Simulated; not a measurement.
# Structural relaxation of random alloy of the zinc-blende GaP-InP line, x = 0.125 (64 atoms), part 2 of 3

How does random alloy of the zinc-blende GaP-InP line, x = 0.125 (64 atoms) relax, and what do bonds, charges and levels look like afterwards?

Kohn-Sham DFT, PBE, PAW (set soft_2), plane waves.

The cell: 28 Ga, 32 P and 4 In. The host structure and its lattice constant were typed by rule, without a check against the phase diagram. Only the Γ point is sampled in the main run, in a cell whose shortest periodic width is 11 Å.

So far. Step 3 (Cell and atoms relaxed): The relaxation changed the energy by -30.6 meV/atom, and atoms moved by 0.08 Å r.m.s., 0.21 Å at most.

### Step 5. Single point at the relaxed geometry

The electronic structure is read at the final geometry, in a run of its own.

input.yaml reads:

```yaml
crystal:
  lattice:
    - [11.13402, 0.00173, 0.00083]
    - [0.00173, 11.14304, 1.0e-05]
    - [0.00083, 1.0e-05, 11.14066]
  atoms:
    - { symbol: Ga, position: [0.99975, 0.99998, 0.99983] }
    - { symbol: P, position: [0.12465, 0.12332, 0.12624] }
    - { symbol: Ga, position: [0.99974, 0.24748, 0.24863] }
    - { symbol: P, position: [0.11647, 0.36819, 0.38109] }
    [... 54 atom lines left out ...]
    - { symbol: Ga, position: [0.50222, 0.75212, 0.75084] }
    - { symbol: P, position: [0.62591, 0.87518, 0.87661] }
    - { symbol: Ga, position: [0.75279, 0.50497, 0.75268] }
    - { symbol: P, position: [0.87584, 0.62796, 0.87558] }
    - { symbol: Ga, position: [0.75027, 0.75026, 0.50002] }
    - { symbol: P, position: [0.87523, 0.87523, 0.62452] }
kpoints:
  mp_grid: { grid: [1, 1, 1] }
hamiltonian:
  xc: pbe
scf:
  occupations: { method: fermi_dirac, width: 0.025 }
output:
  forces: true
  stress: true
  populations: true
  dos:
    method: { smearing: { sigma: 0.08 } }
    de: 0.05
    projected: { site_lists: { Ga: [Ga], In: [In], P: [P] } }
  eigenvalues: true
  write_density: true
  write_potential: true
  volumetric_format: npy
```

Launch:

```
$ dft run input.yaml --threads 4 --pin off --max-ram 8192MiB --backend cpu --events-out ev --progress --plain --runs-dir out
```

Numbers of over 12 decimals in the logs are rounded to 6 here.

Output:

```text
[...]
Crystal: 64 atoms, lattice volume = 1382.186 Å³
Basis set: ecut = 420 eV, 27081 PW (Γ), exchange–correlation on 150×150×150 points (8 copies of the dense FFT grid, shifted against one another)
Bands: 352, of which v1, the nominal top of the filled ones, is band 288 counted from 1 (287 counted from 0)
Symmetry: 1 space group operations
[...]
k-points: 1
[...]
SCF iter   1: F=—  HF=-152518.469339 eV  |F-HF|=—  |Δ(HF+E_count)|=         —  Δρ=1.63e-3  dr2=2.90e-2  ethr=1.77e-3  ⟨swp⟩=8.0  Hψ=1467  notcnv=0  defer=7
[...]
SCF iter   8: F=-152518.395274 eV  HF=-152518.395274 eV  |F-HF|=4.02e-8  |Δ(HF+E_count)|=   2.71e-7  Δρ=1.63e-6  dr2=4.98e-8  ethr=1.74e-11  ⟨swp⟩=23.0  Hψ=3265  notcnv=0
SCF 1 converged in 8 iterations: F = -152518.395274 eV  dr2 = 4.98e-8
[...]
SCF converged after 8 iterations
Free energy (F): -152518.395274 eV
[...]
Internal energy: -152518.395274 eV  (E = F + TS)
E sigma→0 (E₀):  -152518.395274 eV
Fermi energy:    7.349903 eV
[...]
--- Forces (eV/Å), atoms counted from 1 ---
  atom   1  Ga     0.00136130     0.00154211     0.00124988
  atom   2  P     -0.00024589    -0.00270906     0.00145751
  atom   3  Ga     0.00051016     0.00034404     0.00059012
  atom   4  P     -0.00111138     0.00009311    -0.00064080
  atom   5  Ga     0.00098860     0.00145260    -0.00209866
  atom   6  P     -0.00079378    -0.00357559    -0.00117629
  atom   7  Ga    -0.00090139    -0.00011937    -0.00037277
  atom   8  P      0.00143941    -0.00065168    -0.00144280
  atom   9  Ga     0.00000018     0.00218159    -0.00000395
  atom  10  P     -0.00063422    -0.00246663    -0.00045631
  atom  11  Ga     0.00078870     0.00134002    -0.00026439
  atom  12  P     -0.00143648     0.00109115     0.00066238
  atom  13  Ga     0.00153739    -0.00034402    -0.00031248
  atom  14  P     -0.00042787    -0.00204289     0.00125949
[...]
atom  63  Ga    -0.00077740    -0.00216779     0.00126386
  atom  64  P     -0.00026122     0.00045713    -0.00192439
  max |Σ_I F_I| component: 1.39e-6 eV/Å
--- Stress (GPa, compression-positive) ---
        0.003843      -0.000122       0.000816
       -0.000122       0.001669       0.000175
        0.000816       0.000175       0.002928
  P = ⅓ Tr σ = 0.0028 GPa (0.028 kbar)
--- Band table (eV) ---
[...]
--- Löwdin populations: 64 sites ---
  site symbol       q [e]
     0     Ga     12.9142
     1      P      5.0289
     2     Ga     12.9291
[...]
63      P      5.0296
  spilling = 0.002590 (of n_electrons = 576.000000)
```

It took 28 s on 4 threads of Arm Neoverse V1, shared host; peak memory 1.6 GiB.

Numbers from this run:

| Quantity | Value |
| --- | --- |
| free energy | -152518.3953 eV |
| free energy per atom | -2383.0999 eV/atom |
| SCF cycles | 8 |
| pressure | 0.002813 GPa |
| r.m.s. force component | 0.00137 eV/Å |
| longest force | 0.00474 eV/Å |
| Fermi energy | 7.35 eV |
| gap (highest filled to lowest empty level) | 1.279 eV |
| spilling of the projection | 0.00259 |

Löwdin charges by element (they lack the spilled electrons, 0.023 e an atom on average):

```
element  coordination  atoms  mean charge (e)  spread   least     most
     Ga           all     28            0.077  0.0051   0.068   0.0858
     In           all      4            0.324   0.002   0.321    0.326
      P           all     32          -0.0612  0.0373  -0.155  -0.0274
```

Charge against the make-up of the first shell:

```csv
In neighbours of P,atoms,mean charge (e)
0,18,-0.031
1,12,-0.091
2,2,-0.154
```

Density of states as counts of states in windows of 1 eV (from the Fermi level), total and the larger projections:

```csv
from (eV),to (eV),total,P p,Ga p,Ga s,P s,Ga d,In d
-16,-15,271.6,1.0,0.3,0.1,1.5,267.9,0.8
-15,-14,48.4,0.2,0.1,0.0,0.2,9.3,38.4
-14,-13,0.0,0.0,0.0,0.0,0.0,0.0,0.0
-13,-12,2.0,0.0,0.0,0.8,1.1,0.0,0.0
-12,-11,25.4,1.1,5.3,5.1,12.2,0.5,0.1
-11,-10,23.9,0.6,5.2,2.7,13.4,0.6,0.2
-10,-9,12.7,0.0,3.3,0.0,8.4,0.4,0.1
-9,-8,0.0,0.0,0.0,0.0,0.0,0.0,0.0
-8,-7,15.9,7.0,0.8,7.6,0.1,0.0,0.0
-7,-6,13.6,6.0,1.2,4.7,0.6,0.0,0.0
-6,-5,20.5,8.7,2.1,5.3,2.5,0.1,0.0
-5,-4,18.3,9.6,2.6,2.9,2.3,0.1,0.0
-4,-3,53.6,32.5,16.6,1.0,0.4,0.2,0.0
-3,-2,24.0,16.9,6.1,0.0,0.0,0.1,0.0
-2,-1,40.1,30.1,8.0,0.0,0.0,0.2,0.1
-1,0,6.0,5.3,0.5,0.0,0.0,0.1,0.0
0,1,10.6,0.8,2.0,3.5,3.3,0.0,0.0
1,2,23.4,4.9,7.1,4.5,2.1,0.1,0.0
2,3,34.5,8.3,9.1,5.6,4.8,0.0,0.0
3,4,26.8,8.5,8.9,2.7,0.3,0.0,0.0
```

The levels nearest the highest filled one (over half full), pooled over k-points and spins:

| level less the highest filled one (eV) | occupation |
| --- | --- |
| -0.935 | 2 |
| -0.922 | 2 |
| -0.877 | 2 |
| -0.0131 | 2 |
| -0.0096 | 2 |
| 0 | 2 |
| 1.28 | 0 |
| 1.42 | 0 |
| 1.47 | 0 |
| 1.50 | 0 |
| 1.54 | 0 |
| 1.69 | 0 |

Valence density in the ac plane at fractional y = 0.245, with atoms of Ga and In within 0.2 Å of it. It is the smooth field of the valence electrons, not physical close to the nuclei.

Values in e/Å³, 13 rows by 16 columns, each cell a mean:
```
 0  0  0  3  5  0  0  0  0  0  0  2  5  0  0  0
 0  0  0  0  0  0  0  0  0  0  0  0  0  0  0  0
 6  0  0  0  0  0  0  3  4  1  0  0  0  0  0  3
11  0  0  0  0  0  0  4  6  1  0  0  0  0  0  5
 0  0  0  0  0  0  0  0  0  0  0  0  0  0  0  0
 0  0  0  1  1  0  0  0  0  0  0  1  2  0  0  0
 0  0  0  8 14  0  0  0  0  0  0  5  7  1  0  0
 0  0  0  0  1  0  0  0  0  0  0  1  1  0  0  0
 0  0  0  0  0  0  0  0  0  0  0  0  0  0  0  0
15  0  0  0  0  0  0  7 15  0  0  0  0  0  0  7
 2  0  0  0  0  0  0  1  2  0  0  0  0  0  0  1
 0  0  0  0  0  0  0  0  0  0  0  0  0  0  0  0
 0  0  0  7 11  0  0  0  0  0  0  5 12  0  0  0
```
Columns run along a (11.1 Å), rows up along c (11.1 Å). Atoms in or near the plane, at fractional coordinates: Ga at (0.00, 0.25), Ga at (0.25, 0.00), Ga at (0.00, 0.75), Ga at (0.25, 0.50), Ga at (0.50, 0.25), Ga at (0.75, 0.00), In at (0.50, 0.75), In at (0.75, 0.50).

Electrostatic potential energy in the ac plane at fractional y = 0.245, with atoms of Ga and In within 0.2 Å of it. With pseudopotentials it is smooth inside the atoms' cores, unlike the true potential.

Values in eV, 13 rows by 16 columns, each cell a mean:
```
 11  10   5 -10 -12   2   9  10  10  10   6  -9 -12   1   9  10
  7   8   9   8   7   9   8   6   5   8   9   8   7   8   8   7
-13   1   9  10  11  10   3 -16 -19  -3   9  10  11  10   5 -10
-15  -1   9  11  11  10   1 -19 -21  -6   9  11  11  10   4 -13
  4   7   9   9   9   9   8   3   1   7   9   9   8   9   9   5
 10  10   6  -5  -7   5   9  10  10  10   6  -9 -12   1   9  10
 11  10   2 -15 -16  -2  10  11  11  10   0 -20 -21  -9   9  11
 10   9   7  -1  -3   6   9  10  10  10   7  -4  -8   4   9  10
 -1   6   9  10  10   9   7   1  -1   7   9   9   9   9   8   1
-16  -3   9  11  11  10   3 -15 -16  -3   9  11  11  10   3 -15
 -8   3   9  10  10  10   6  -6  -9   3   9  10  10  10   6  -6
  9   9   8   4   3   8   9   9   9   9   8   5   3   7   9   9
 11  10   3 -14 -15  -1   9  11  11  10   4 -13 -15  -2   9  11
```
Columns run along a (11.1 Å; values clipped at the 3rd and 97th percentile), rows up along c (11.1 Å). Atoms in or near the plane, at fractional coordinates: Ga at (0.00, 0.25), Ga at (0.25, 0.00), Ga at (0.00, 0.75), Ga at (0.25, 0.50), Ga at (0.50, 0.25), Ga at (0.75, 0.00), In at (0.50, 0.75), In at (0.75, 0.50).

Mean Löwdin charges: Ga +0.08, In +0.32, P -0.06 e. Charges this small depend on the projection, at times even in sign. The charge on P changes by -0.061 e for each In neighbour that takes the place of another kind, on average.

A closer look about In43, one of the 4 In atoms: 10 atoms, nearest first, numbered in the order of the input, with positions taken from that point.

```
atom      x      y      z  distance (Å)  bonds  Löwdin charge (e)
In43   0.00   0.00   0.00          0.00      4               0.32
 P42   1.40  -1.54  -1.42          2.52      4              -0.15
 P16  -1.39   1.41  -1.58          2.54      4              -0.16
 P14  -1.48  -1.47   1.45          2.54      4              -0.09
 P44   1.49   1.49   1.44          2.55      4              -0.09
Ga33   0.00  -2.79   2.79          3.95      4               0.08
 Ga7  -2.81  -0.04   2.79          3.96      4               0.07
Ga39   2.81   0.02   2.79          3.96      4               0.08
Ga13  -2.81  -2.79  -0.02          3.96      4               0.07
Ga49   0.05   2.83   2.79          3.97      4               0.08
```

The column of bonds counts only the pairs P-Ga within 2.83 Å, P-In within 2.93 Å; other neighbours, such as metal atoms beside each other in a compound, aren't counted, and periodic images can show an atom twice.

### Step 6. K-mesh 2×2×2

Large cells are often run on few k-points; this run checks whether the reference had enough.

input.yaml, as its differences from that of step 5:

```diff
@@ -8,3 +8,3 @@
 kpoints:
-  mp_grid: { grid: [1, 1, 1] }
+  mp_grid: { grid: [2, 2, 2] }
 hamiltonian:
@@ -22,4 +22 @@
   eigenvalues: true
-  write_density: true
-  write_potential: true
-  volumetric_format: npy
```

Output:

```text
[...]
Crystal: 64 atoms, lattice volume = 1382.186 Å³
Basis set: ecut = 420 eV, 27081 PW (Γ), exchange–correlation on 150×150×150 points (8 copies of the dense FFT grid, shifted against one another)
Bands: 352, of which v1, the nominal top of the filled ones, is band 288 counted from 1 (287 counted from 0)
Symmetry: 1 space group operations
[...]
k-points: 8
[...]
SCF iter   1: F=—  HF=-152523.083501 eV  |F-HF|=—  |Δ(HF+E_count)|=         —  Δρ=1.42e-3  dr2=4.61e-2  ethr=1.77e-3  ⟨swp⟩=7.6  Hψ=11795  notcnv=0  defer=8
[...]
SCF iter   7: F=—  HF=-152523.016621 eV  |F-HF|=—  |Δ(HF+E_count)|=   8.14e-6  Δρ=4.91e-6  dr2=9.88e-7  ethr=8.00e-10  ⟨swp⟩=3.0  Hψ=5015  notcnv=0  defer=457
SCF iter   8: F=-152523.016622 eV  HF=-152523.016622 eV  |F-HF|=2.15e-8  |Δ(HF+E_count)|=   5.86e-8  Δρ=1.94e-6  dr2=4.39e-8  ethr=1.74e-11  ⟨swp⟩=11.4  Hψ=15221  notcnv=0
SCF 1 converged in 8 iterations: F = -152523.016622 eV  dr2 = 4.39e-8
[...]
SCF converged after 8 iterations
Free energy (F): -152523.016622 eV
[...]
Internal energy: -152523.016622 eV  (E = F + TS)
E sigma→0 (E₀):  -152523.016622 eV
Fermi energy:    7.307913 eV
[...]
Σ components = -152523.016622   (vs F -152523.016622, Δ=0.00e0)
--- Forces (eV/Å), atoms counted from 1 ---
  atom   1  Ga     0.00542877     0.00665119     0.00055444
  atom   2  P      0.00328631    -0.00340618     0.00767647
  atom   3  Ga     0.00273600     0.00788923    -0.00978425
  atom   4  P      0.01374607     0.01349608    -0.02117813
[...]
atom  64  P     -0.00404023    -0.00010937     0.00432489
  max |Σ_I F_I| component: 2.34e-6 eV/Å
--- Stress (GPa, compression-positive) ---
       -0.298207       0.000273       0.003729
        0.000273      -0.309543      -0.000013
        0.003729      -0.000013      -0.304019
  P = ⅓ Tr σ = -0.3039 GPa (-3.039 kbar)
--- Band table (eV; the first three rows and the last of 8) ---
[...]
--- Löwdin populations: 64 sites ---
  site symbol       q [e]
     0     Ga     12.9326
     1      P      5.0099
     2     Ga     12.9468
[...]
63      P      5.0100
  spilling = 0.002702 (of n_electrons = 576.000000)
```

Elapsed: 4.1 min, on 4 threads; peak memory 5.8 GiB; 16 min of CPU time.

The program notes that it cut back its work space to fit the memory limit.

Geometry and reference: those of the single point at the relaxed geometry.

Forces differ from those of the single point at the relaxed geometry by 7.6 meV/Å r.m.s.; the energy by -72 meV/atom, the pressure by -0.31 GPa and the gap by +0.013 eV. It took 4.1 min and 8 cycles; the reference's time can't be set against it, since the two runs asked for unlike analyses.

### Step 7. Functional HSE06

HSE06 mixes in a quarter of exact exchange at short range, which counters self-interaction, at a higher cost.

This step: Kohn-Sham DFT, HSE06, PAW (set soft_2), plane waves.

input.yaml, as its differences from that of step 6:

```diff
@@ -8,5 +8,5 @@
 kpoints:
-  mp_grid: { grid: [2, 2, 2] }
+  mp_grid: { grid: [1, 1, 1] }
 hamiltonian:
-  xc: pbe
+  xc: hse06
 scf:
```

Output:

```text
Warning: output.stress: scf.convergence.dr2_threshold = 1e-7 eV (the SCF's general default) is looser than the 1.6e-9 eV advised for a printed stress (1e-10 eV for each atom of the cell: 64, of which 16 are counted). What an SCF threshold leaves in a stress goes as its square root, and in the free energy as the threshold itself, and one threshold admits the most on a small cell: [...]
Warning: output.stress: scf.exx.energy_threshold = 1e-6 eV is looser than the 1.6e-7 eV advised for a stress under a hybrid functional (1e-8 eV for each atom of the cell: 64, of which 16 are counted). Every SCF of the exchange loop can meet its threshold on dr2 while the loop round them stops early: [...]
exact exchange: scf.exx.singularity resolves to wigner_seitz, which cuts the screened interaction at the faces of the exchange supercell's Wigner-Seitz cell, so that each pair interacts once, at the shortest of its separations (the periodic images that this leaves out come, [...]
[...]
Crystal: 64 atoms, lattice volume = 1382.186 Å³
Basis set: ecut = 420 eV, 27081 PW (Γ), exchange–correlation on 150×150×150 points (8 copies of the dense FFT grid, shifted against one another)
Bands: 352, of which v1, the nominal top of the filled ones, is band 288 counted from 1 (287 counted from 0)
Symmetry: 1 space group operations
[...]
k-points: 1
[...]
SCF iter   1: F=—  HF=-152518.343983 eV  |F-HF|=—  |Δ(HF+E_count)|=         —  Δρ=1.51e-3  dr2=2.01e-2  ethr=1.77e-3  ⟨swp⟩=20.0  Hψ=1548  notcnv=1
[...]
SCF iter   5: F=-152518.359795 eV  HF=-152518.359837 eV  |F-HF|=4.21e-5  |Δ(HF+E_count)|=   4.54e-6  Δρ=6.76e-5  dr2=9.88e-5  ethr=1.39e-7  ⟨swp⟩=5.0  Hψ=732  notcnv=0  defer=6
SCF 1 stopped early in 5 iterations: F = -152518.359795 eV  dr2 = 9.88e-5
[...]
Exchange kernel: α = 0.2500, screened, ω = 0.2079 Å⁻¹, Wigner–Seitz truncation, v(0) = 953.0815 eV·Å³, q-mesh 1×1×1, nearest image of the exchange supercell L = 11.13 Å, pair-density grid 50×50×50, without the augmentation charges, whose exchange is taken in its separable form (sized by the pseudopotential files, 75×75×75 at the most)
Frozen-core exchange: fock
SCF iter   1: F=—  HF=-152566.406502 eV  |F-HF|=—  |Δ(HF+E_count)|=         —  Δρ=1.19e-2  dr2=7.99e-1  ethr=1.72e-7  ⟨swp⟩=20.0  Hψ=2292  notcnv=1
[...]
SCF iter   8: F=-152566.241731 eV  HF=-152566.241742 eV  |F-HF|=1.04e-5  |Δ(HF+E_count)|=   2.32e-4  Δρ=3.43e-5  dr2=1.50e-5  ethr=1.96e-9  ⟨swp⟩=10.0  Hψ=1710  notcnv=0
SCF 2 stopped early in 8 iterations: F = -152566.241731 eV  dr2 = 1.50e-5
  Residual-converged pass: ⟨swp⟩=4.0  Hψ=811  notcnv=0  max |occ|·‖R‖ = 5.6e-6 eV (tolerance 6.7e-6 eV)  dr2=1.49e-5  dr2_onsite=4.64e-6  max |Δocc| = 0.0e0
[...]
hybrid outer 1: dexx = +2.741e-1 eV, tail = 6.48e-4 eV
[...]
Frozen-core exchange: fock
SCF iter   1: F=—  HF=-152566.235157 eV  |F-HF|=—  |Δ(HF+E_count)|=         —  Δρ=5.02e-5  dr2=6.34e-5  ethr=5.63e-7  ⟨swp⟩=17.0  Hψ=915  notcnv=0
[...]
SCF iter   7: F=—  HF=-152566.235174 eV  |F-HF|=—  |Δ(HF+E_count)|=   1.98e-8  Δρ=5.32e-7  dr2=2.10e-8  ethr=1.76e-11  ⟨swp⟩=4.0  Hψ=695  notcnv=0  defer=6
SCF iter   8: F=-152566.235174 eV  HF=-152566.235174 eV  |F-HF|=5.24e-10  |Δ(HF+E_count)|=   2.74e-9  Δρ=2.19e-7  dr2=7.62e-9  ethr=2.50e-12  ⟨swp⟩=6.0  Hψ=721  notcnv=0  defer=6
SCF 3 converged in 8 iterations: F = -152566.235174 eV  dr2 = 7.62e-9
[...]
hybrid outer 2: dexx = +2.527e-5 eV, tail = 2.91e-7 eV, Δε = 3.44e-3 eV (about 8.40e-5 eV left of the loop's levels), ΔF = 6.02e-3 eV/Å (tail 6.71e-4)
[...]
Frozen-core exchange: fock
SCF iter   1: F=—  HF=-152566.235170 eV  |F-HF|=—  |Δ(HF+E_count)|=         —  Δρ=1.14e-6  dr2=1.88e-8  ethr=2.53e-10  ⟨swp⟩=20.0  Hψ=1175  notcnv=6
[...]
SCF iter   2: F=-152566.235170 eV  HF=-152566.235170 eV  |F-HF|=1.54e-9  |Δ(HF+E_count)|=  7.28e-10  Δρ=3.58e-7  dr2=4.59e-9  ethr=2.80e-12 (applied; sched 2.27e-12)  ⟨swp⟩=4.0  Hψ=984  notcnv=0
SCF 4 converged in 2 iterations: F = -152566.235170 eV  dr2 = 4.59e-9
[...]
hybrid SCF converged: 3 outer / 18 inner (+5 warm-up), last move |dexx| = 1.05e-8 eV, tail = 1.08e-8 eV
Stability not checked: this state was not tested for a lower state beside it, because the functional holds exact exchange (a hybrid, or Hartree-Fock), whose exchange loop this test does not read (fock_operator; see scf.lower_state_search)
Free energy (F): -152566.235170 eV
Frozen-core exchange: fock
[...]
Internal energy: -152566.235170 eV  (E = F + TS)
E sigma→0 (E₀):  -152566.235170 eV
Fermi energy:    7.359840 eV
[...]
Σ components = -152566.235170   (vs F -152566.235170, Δ=0.00e0)
--- Forces (eV/Å), atoms counted from 1 ---
  atom   1  Ga     0.00048139     0.00067695     0.00184514
  atom   2  P      0.00306499     0.00165450     0.00028754
  atom   3  Ga     0.00030983    -0.00646194     0.00778036
  atom   4  P      0.03493294     0.02745403    -0.03751440
[...]
atom  64  P      0.00118915    -0.00476508     0.00668629
  max |Σ_I F_I| component: 2.25e-5 eV/Å
--- Stress (GPa, compression-positive) ---
       -1.860372      -0.000524       0.002086
       -0.000524      -1.869562       0.000074
        0.002086       0.000074      -1.866419
  P = ⅓ Tr σ = -1.8655 GPa (-18.655 kbar)
--- Band table (eV) ---
[...]
--- Löwdin populations: 64 sites ---
  site symbol       q [e]
     0     Ga     12.8709
     1      P      5.0710
     2     Ga     12.8855
[...]
63      P      5.0718
  spilling = 0.002650 (of n_electrons = 576.000000)
```

Run time: 7.4 min. Hardware: 4 threads; peak memory 3.8 GiB; 28 min of CPU time.

The program notes that the exchange threshold is loose for the stress and the SCF threshold is loose for the stress.

Geometry and reference: those of the single point at the relaxed geometry.

Forces differ from those of the single point at the relaxed geometry by 16 meV/Å r.m.s.; the pressure by -1.9 GPa and the gap by +0.94 eV. It took 7.4 min and 23 cycles; the reference's time can't be set against it, since the two runs asked for unlike analyses.

The run gave:

| Item | Value |
| --- | --- |
| free energy | -152566.2352 eV |
| free energy per atom | -2383.8474 eV/atom |
| SCF cycles | 23 |
| pressure | -1.865 GPa |
| r.m.s. force component | 0.01561 eV/Å |
| longest force | 0.07339 eV/Å |
| Fermi energy | 7.36 eV |
| gap (highest filled to lowest empty level) | 2.217 eV |
| spilling of the projection | 0.00265 |

Löwdin charges by element (they lack the spilled electrons, 0.024 e an atom on average):

```csv
element,coordination,atoms,mean charge (e),spread,least,most
Ga,all,28,0.121,0.005,0.112,0.129
In,all,4,0.362,0.002,0.36,0.365
P,all,32,-0.103,0.037,-0.197,-0.0697
```

Charge against the make-up of the first shell:

```csv
In neighbours of P,atoms,mean charge (e)
0,18,-0.073
1,12,-0.133
2,2,-0.195
```

Density of states as counts of states in windows of 1 eV (from the Fermi level), total and the larger projections:

```
from (eV)  to (eV)  total   P p  Ga p  Ga s  P s
      -10       -9    0.0   0.0   0.0   0.0  0.0
       -9       -8   17.2   8.0   1.1   7.6  0.2
       -8       -7    9.1   4.2   0.5   3.2  0.2
       -7       -6   23.7  10.6   2.5   6.0  2.7
       -6       -5    5.5   2.7   0.3   1.3  1.0
       -5       -4   54.7  32.4  15.3   2.3  1.6
       -4       -3   12.3   8.2   3.5   0.0  0.0
       -3       -2   63.3  46.6  13.8   0.0  0.0
       -2       -1    6.2   5.4   0.5   0.0  0.0
       -1        0    0.1   0.0   0.0   0.0  0.0
        0        1    0.1   0.0   0.0   0.1  0.0
        1        2   33.2   5.0   9.1   7.7  5.4
        2        3   24.3   5.4   7.3   4.3  2.6
        3        4   18.4   3.3   6.5   1.7  2.4
        4        5   40.0  12.9  12.5   4.0  0.1
```

Between -19 and -10 eV lie 384 more states.

The levels nearest the highest filled one (over half full), pooled over k-points and spins:

| level less the highest filled one (eV) | occupation |
| --- | --- |
| -1.01 | 2 |
| -0.996 | 2 |
| -0.947 | 2 |
| -0.0137 | 2 |
| -0.0101 | 2 |
| 0 | 2 |
| 2.22 | 0 |
| 2.26 | 0 |
| 2.32 | 0 |
| 2.34 | 0 |
| 2.35 | 0 |
| 2.36 | 0 |

(Continued in part 3 of 3.)

[Logs are printed without paths, hosts, clocks, repeated set-up lines and the standing remarks that a program may print on its own settings, such as how far it seeks lower states.]

[Hosts, paths, dates, database ids (printed as entryN), source tags and the programs' standing remarks are cut or masked in the printed files.]
